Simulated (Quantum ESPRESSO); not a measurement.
## Simulated XPS, UPS and emission spectra of Ta2N

Wanted: projected DOS of Ta2N, weighted into photoemission and X-ray emission spectra, at several levels of theory.

Method: DFT, PBE, plane waves, ultrasoft GBRV pseudopotentials, scalar-relativistic, in the first sound run; inputs show where later runs differ, in Quantum ESPRESSO 7.5.

## Step 1: Set-up

It takes space group P-3m1 (No. 164, trigonal). Conventional cell: a = 3.113 Å, b = 3.113 Å, c = 4.870 Å, α = 90.00°, β = 90.00°, γ = 120.00°. Nearest to Ta lie 3 N at 2.18 Å. Nearest to N lie 6 Ta at 2.18 Å. Farther neighbours and most contacts between anions are not listed.

As a file:

```cif
data_structure
_symmetry_space_group_name_H-M 'P-3m1'
_symmetry_Int_Tables_number 164
_cell_length_a 3.1129
_cell_length_b 3.1129
_cell_length_c 4.8698
_cell_angle_alpha 90.000
_cell_angle_beta 90.000
_cell_angle_gamma 120.000
_cell_volume 40.87
loop_
_atom_site_label
_atom_site_type_symbol
_atom_site_symmetry_multiplicity
_atom_site_Wyckoff_symbol
_atom_site_fract_x
_atom_site_fract_y
_atom_site_fract_z
_atom_site_occupancy
Ta1 Ta 2 d 0.33333 0.66667 0.25471 1
N1 N 1 a 0.00000 0.00000 0.00000 1
```

## Step 2: The base run: self-consistent run

First the self-consistent run; potential, DOS and bands follow from it in later steps.

File scf.in:

```
&control
  calculation = 'scf'
  prefix = 'pes'
  outdir = './tmp'
  pseudo_dir = './pp'
  tprnfor = .true.
  tstress = .true.
/
&system
  ibrav = 0
  nat = 3
  ntyp = 3
  ecutwfc = 40.0
  ecutrho = 200.0
  occupations = 'smearing'
  nbnd = 26
  smearing = 'fd'
  degauss = 0.00367
  nspin = 2
  starting_magnetization(1) = 0.046
  starting_magnetization(2) = -0.046
/
&electrons
  conv_thr = 1.8e-08
  mixing_beta = 0.3
  electron_maxstep = 120
/
ATOMIC_SPECIES
Ta 180.9479 ta_pbe_v1.uspp.F.UPF
Ta1 180.9479 ta_pbe_v1.uspp.F.UPF
N 14.0070 n_pbe_v1.2.uspp.F.UPF
CELL_PARAMETERS angstrom
 3.112861506 0.000000000 0.000000000
 -1.556430753 2.695817143 0.000000000
 0.000000000 0.000000000 4.869841000
ATOMIC_POSITIONS crystal
Ta 0.333333333 0.666666667 0.254711000
Ta1 0.666666667 0.333333333 0.745289000
N 0.000000000 0.000000000 0.000000000
K_POINTS automatic
12 12 8 0 0 0
```

Started as:

```sh
> OMP_NUM_THREADS=1 mpirun -n 4 pw.x -nk 4 -in scf.in > scf.out
```

Log:

```text
Program PWSCF v.7.5 starts

     This program is part of the open-source Quantum ESPRESSO suite
     for quantum simulation of materials; please cite
         "P. Giannozzi et al., J. Phys.:Condens. Matter 21 395502 (2009);
         "P. Giannozzi et al., J. Phys.:Condens. Matter 29 465901 (2017);
         "P. Giannozzi et al., J. Chem. Phys. 152 154105 (2020);
          URL
     in publications or presentations arising from this work. More details at

     Parallel version (MPI & OpenMP), running on       4 processor cores
     Number of MPI processes:                 4
     Threads/MPI process:                     1

     MPI processes distributed on     1 nodes
     13357 MiB available memory on the printing compute node when the environment starts

     Current dimensions of program PWSCF are:
     Max number of different atomic species (ntypx) = 10
     Max number of k-points (npk) =  40000
     Max angular momentum in pseudopotentials (lmaxx) =  4
     Message from routine setup:
     using ibrav=0 with symmetry is DISCOURAGED, use correct ibrav instead

     K-points division:     npool     =       4
     Subspace diagonalization in iterative solution of the eigenvalue problem:
     a serial algorithm will be used

     G-vector sticks info
     --------------------
     sticks:   dense  smooth     PW     G-vecs:    dense   smooth      PW
     Sum         475     379    121                13115     9427    1701

     Using Slab Decomposition

     bravais-lattice index     =            0
     lattice parameter (alat)  =       5.8825  a.u.
     unit-cell volume          =     275.7793 (a.u.)^3
     number of atoms/cell      =            3
     number of atomic types    =            3
     number of electrons       =        31.00
     number of Kohn-Sham states=           26
     kinetic-energy cutoff     =      40.0000  Ry
     charge density cutoff     =     200.0000  Ry
     scf convergence threshold =      1.8E-08
     mixing beta               =       0.3000
     number of iterations used =            8  plain     mixing
     Exchange-correlation= SLA  PW   PBE  PBE
                           (   1   4   3   4   0   0   0)

     celldm(1)=   5.882456  celldm(2)=   0.000000  celldm(3)=   0.000000
     celldm(4)=   0.000000  celldm(5)=   0.000000  celldm(6)=   0.000000

     crystal axes: (cart. coord. in units of alat)
               a(1) = (   1.000000   0.000000   0.000000 )
               a(2) = (  -0.500000   0.866025   0.000000 )
               a(3) = (   0.000000   0.000000   1.564426 )

     reciprocal axes: (cart. coord. in units 2 pi/alat)
               b(1) = (  1.000000  0.577350 -0.000000 )
               b(2) = (  0.000000  1.154701  0.000000 )
               b(3) = (  0.000000 -0.000000  0.639212 )

     PseudoPot. # 1 for Ta read from file:
     ./pp/ta_pbe_v1.uspp.F.UPF
     Pseudo is Ultrasoft + core correction, Zval = 13.0
     Generated by new atomic code, or converted to UPF format
     Using radial grid of  921 points,  7 beta functions with:
                l(1) =   0
                l(2) =   0
                l(3) =   1
                l(4) =   1
                l(5) =   2
                l(6) =   2
                l(7) =   3
     Q(r) pseudized with  6 coefficients,  rinner =    1.300   1.300   1.300
                                                       1.300   1.300   1.300
                                                       1.300

     PseudoPot. # 2 for Ta read from file:
     ./pp/ta_pbe_v1.uspp.F.UPF
     Pseudo is Ultrasoft + core correction, Zval = 13.0
     Generated by new atomic code, or converted to UPF format
     Using radial grid of  921 points,  7 beta functions with:
                l(1) =   0
                l(2) =   0
                l(3) =   1
                l(4) =   1
                l(5) =   2
                l(6) =   2
                l(7) =   3
     Q(r) pseudized with  6 coefficients,  rinner =    1.300   1.300   1.300
                                                       1.300   1.300   1.300
                                                       1.300

     PseudoPot. # 3 for N  read from file:
     ./pp/n_pbe_v1.2.uspp.F.UPF
     Pseudo is Ultrasoft + core correction, Zval =  5.0
     Generated by new atomic code, or converted to UPF format
     Using radial grid of  729 points,  4 beta functions with:
                l(1) =   0
                l(2) =   0
                l(3) =   1
                l(4) =   1
     Q(r) pseudized with  8 coefficients,  rinner =    0.900   0.900   0.900

     atomic species   valence    mass     pseudopotential
     Ta               13.00   180.94790     Ta( 1.00)
     Ta1              13.00   180.94790     Ta( 1.00)
     N                 5.00    14.00700     N ( 1.00)

     Starting magnetic structure
     atomic species   magnetization
     Ta              0.046
     Ta1            -0.046
     N               0.000

      6 Sym. Ops. (no inversion) found

   Cartesian axes

     site n.     atom                  positions (alat units)
         1        Ta     tau(   1) = (  -0.0000000   0.5773503   0.3984765  )
         2        Ta1    tau(   2) = (   0.5000000   0.2886751   1.1659494  )
         3        N      tau(   3) = (   0.0000000   0.0000000   0.0000000  )

     number of k points=   131  Fermi-Dirac smearing, width (Ry)=  0.0037

     Number of k-points >= 100: set verbosity='high' to print them.

     Dense  grid:    13115 G-vectors     FFT dimensions: (  27,  27,  45)

     Smooth grid:     9427 G-vectors     FFT dimensions: (  24,  24,  40)

     Estimated max dynamical RAM per process >      71.63 MB

     Estimated total dynamical RAM >     267.31 MB
     Generating pointlists ...
     new r_m :   0.2894 (alat units)  1.7022 (a.u.) for type    1
     new r_m :   0.2894 (alat units)  1.7022 (a.u.) for type    2
     new r_m :   0.2894 (alat units)  1.7022 (a.u.) for type    3

     Initial potential from superposition of free atoms

     starting charge      30.9978, renormalised to      31.0000

     negative rho (up, down):  9.406E-02 9.406E-02
     Starting wfcs are   30 randomized atomic wfcs

     total cpu time spent up to now is        1.6 secs

     per-process dynamical memory:    57.3 Mb

     Self-consistent Calculation

     iteration #  1     ecut=    40.00 Ry     beta= 0.30
     Davidson diagonalization with overlap
     ethr =  1.00E-02,  avg # of iterations =  3.5

     negative rho (up, down):  9.538E-02 9.539E-02

     total cpu time spent up to now is        4.4 secs

     total energy              =    -303.98755759 Ry
     estimated scf accuracy    <       0.49029245 Ry

     total magnetization       =     0.00 Bohr mag/cell
     absolute magnetization    =     0.23 Bohr mag/cell

     iteration #  2     ecut=    40.00 Ry     beta= 0.30
     Davidson diagonalization with overlap
     ethr =  1.58E-03,  avg # of iterations =  1.8

     negative rho (up, down):  9.636E-02 9.636E-02

     total cpu time spent up to now is        6.6 secs

     total energy              =    -304.07175166 Ry
     estimated scf accuracy    <       0.05390135 Ry

     total magnetization       =     0.00 Bohr mag/cell
     absolute magnetization    =     0.21 Bohr mag/cell

     iteration #  3     ecut=    40.00 Ry     beta= 0.30
     Davidson diagonalization with overlap
     ethr =  1.74E-04,  avg # of iterations =  2.6

     negative rho (up, down):  9.766E-02 9.766E-02

     total cpu time spent up to now is        9.0 secs

     total energy              =    -304.07722668 Ry
     estimated scf accuracy    <       0.01061489 Ry

     total magnetization       =    -0.00 Bohr mag/cell
     absolute magnetization    =     0.18 Bohr mag/cell

     iteration #  4     ecut=    40.00 Ry     beta= 0.30
     Davidson diagonalization with overlap
     ethr =  3.42E-05,  avg # of iterations =  2.3

     negative rho (up, down):  9.892E-02 9.892E-02

     total cpu time spent up to now is       11.4 secs

     total energy              =    -304.07825335 Ry
     estimated scf accuracy    <       0.00216288 Ry

     total magnetization       =     0.00 Bohr mag/cell
     absolute magnetization    =     0.13 Bohr mag/cell

     iteration #  5     ecut=    40.00 Ry     beta= 0.30
     Davidson diagonalization with overlap
     ethr =  6.98E-06,  avg # of iterations =  2.4

     negative rho (up, down):  9.940E-02 9.940E-02

     total cpu time spent up to now is       13.8 secs

     total energy              =    -304.07852769 Ry
     estimated scf accuracy    <       0.00014231 Ry

     total magnetization       =    -0.00 Bohr mag/cell
     absolute magnetization    =     0.07 Bohr mag/cell

     iteration #  6     ecut=    40.00 Ry     beta= 0.30
     Davidson diagonalization with overlap
     ethr =  4.59E-07,  avg # of iterations =  2.0

     negative rho (up, down):  9.939E-02 9.939E-02

     total cpu time spent up to now is       16.1 secs

     total energy              =    -304.07856257 Ry
     estimated scf accuracy    <       0.00002240 Ry

     total magnetization       =     0.00 Bohr mag/cell
     absolute magnetization    =     0.03 Bohr mag/cell

     iteration #  7     ecut=    40.00 Ry     beta= 0.30
     Davidson diagonalization with overlap
     ethr =  7.23E-08,  avg # of iterations =  2.0

     negative rho (up, down):  9.938E-02 9.938E-02

     total cpu time spent up to now is       18.4 secs

     total energy              =    -304.07857068 Ry
     estimated scf accuracy    <       0.00000600 Ry

     total magnetization       =    -0.00 Bohr mag/cell
     absolute magnetization    =     0.03 Bohr mag/cell

     iteration #  8     ecut=    40.00 Ry     beta= 0.30
     Davidson diagonalization with overlap
     ethr =  1.94E-08,  avg # of iterations =  1.1

     negative rho (up, down):  9.938E-02 9.938E-02

     total cpu time spent up to now is       20.5 secs

     total energy              =    -304.07857847 Ry
     estimated scf accuracy    <       0.00000269 Ry

     total magnetization       =     0.00 Bohr mag/cell
     absolute magnetization    =     0.02 Bohr mag/cell

     iteration #  9     ecut=    40.00 Ry     beta= 0.30
     Davidson diagonalization with overlap
     ethr =  8.68E-09,  avg # of iterations =  2.0

     negative rho (up, down):  9.937E-02 9.937E-02

     total cpu time spent up to now is       23.1 secs

     total energy              =    -304.07858538 Ry
     estimated scf accuracy    <       0.00000012 Ry

     total magnetization       =     0.00 Bohr mag/cell
     absolute magnetization    =     0.00 Bohr mag/cell

     iteration # 10     ecut=    40.00 Ry     beta= 0.30
     Davidson diagonalization with overlap
     ethr =  3.99E-10,  avg # of iterations =  2.0

     negative rho (up, down):  9.937E-02 9.937E-02

     total cpu time spent up to now is       25.6 secs

     total energy              =    -304.07858558 Ry
     estimated scf accuracy    <       0.00000004 Ry

     total magnetization       =     0.00 Bohr mag/cell
     absolute magnetization    =     0.00 Bohr mag/cell

     iteration # 11     ecut=    40.00 Ry     beta= 0.30
     Davidson diagonalization with overlap
     ethr =  1.33E-10,  avg # of iterations =  2.0

     negative rho (up, down):  9.937E-02 9.937E-02

     Magnetic moment per site  (integrated on atomic sphere of radius R)
     atom   1 (R=0.289)  charge=  8.7396  magn=  0.0001
     atom   2 (R=0.289)  charge=  8.7396  magn= -0.0001
     atom   3 (R=0.289)  charge=  4.9289  magn= -0.0000

     total cpu time spent up to now is       28.2 secs

     End of self-consistent calculation

     Number of k-points >= 100: set verbosity='high' to print the bands.

     the Fermi energy is    19.5581 ev

!    total energy              =    -304.07858568 Ry
     estimated scf accuracy    <          1.5E-09 Ry
     smearing contrib. (-TS)   =      -0.00068163 Ry
     internal energy E=F+TS    =    -304.07790405 Ry

     The total energy is F=E-TS. E is the sum of the following terms:
     one-electron contribution =     -29.15183680 Ry
     hartree contribution      =      31.99168957 Ry
     xc contribution           =     -89.97221370 Ry
     ewald contribution        =    -216.94554311 Ry

     total magnetization       =     0.00 Bohr mag/cell
     absolute magnetization    =     0.00 Bohr mag/cell

     convergence has been achieved in  11 iterations

     negative rho (up, down):  9.937E-02 9.937E-02

     Forces acting on atoms (cartesian axes, Ry/au):

     atom    1 type  1   force =     0.00000000    0.00000000   -0.00355198
     atom    2 type  2   force =     0.00000000    0.00000000    0.00355213
     atom    3 type  3   force =     0.00000000    0.00000000   -0.00000015

     Total force =     0.005023     Total SCF correction =     0.000028

     Computing stress (Cartesian axis) and pressure

     negative rho (up, down):  9.937E-02 9.937E-02
          total   stress  (Ry/bohr**3)                   (kbar)     P=      -29.56
  -0.00021927   0.00000000   0.00000000          -32.26        0.00        0.00
   0.00000000  -0.00021927   0.00000000            0.00      -32.26        0.00
   0.00000000   0.00000000  -0.00016427            0.00        0.00      -24.17

     XML data file, charge density, pseudopotentials, collected wavefunctions

     Called by init_run:

     Called by electrons:

     Called by c_bands:

     Called by *egterg:

     Called by h_psi:
                                        0.00s GPU  (    2361 calls)

     General routines

     Parallel routines

=------------------------------------------------------------------------------=
   JOB DONE.
=------------------------------------------------------------------------------=
```

The job ended after 30 s (4 MPI ranks of Arm Neoverse V2, shared host; 2 min of CPU time).

Numbers from this step:

| Quantity | Value |
| --- | --- |
| free energy | -4137.1999 eV |
| Fermi energy | 19.56 eV |
| pressure | -2.956 GPa |

The run ends at a pressure of -2.96 GPa, with forces up to 0.091 eV/Å.

[end of part 1 of 13]

[Logs are printed without paths, hosts, clocks, repeated set-up lines and the standing remarks that a program may print on its own settings, such as how far it seeks lower states.]

[Hosts, paths, dates, database ids (printed as entryN), source tags and the programs' standing remarks are cut or masked in the printed files.]

[Maps of the electrostatic potential energy from the unnamed code leave out the sawtooth potential of an applied field or a dipole correction, so their vacuum need not be flat; work functions include it.]

[Peak lists hold at most the 14 tallest peaks of each spectrum; further lines can be left out.]
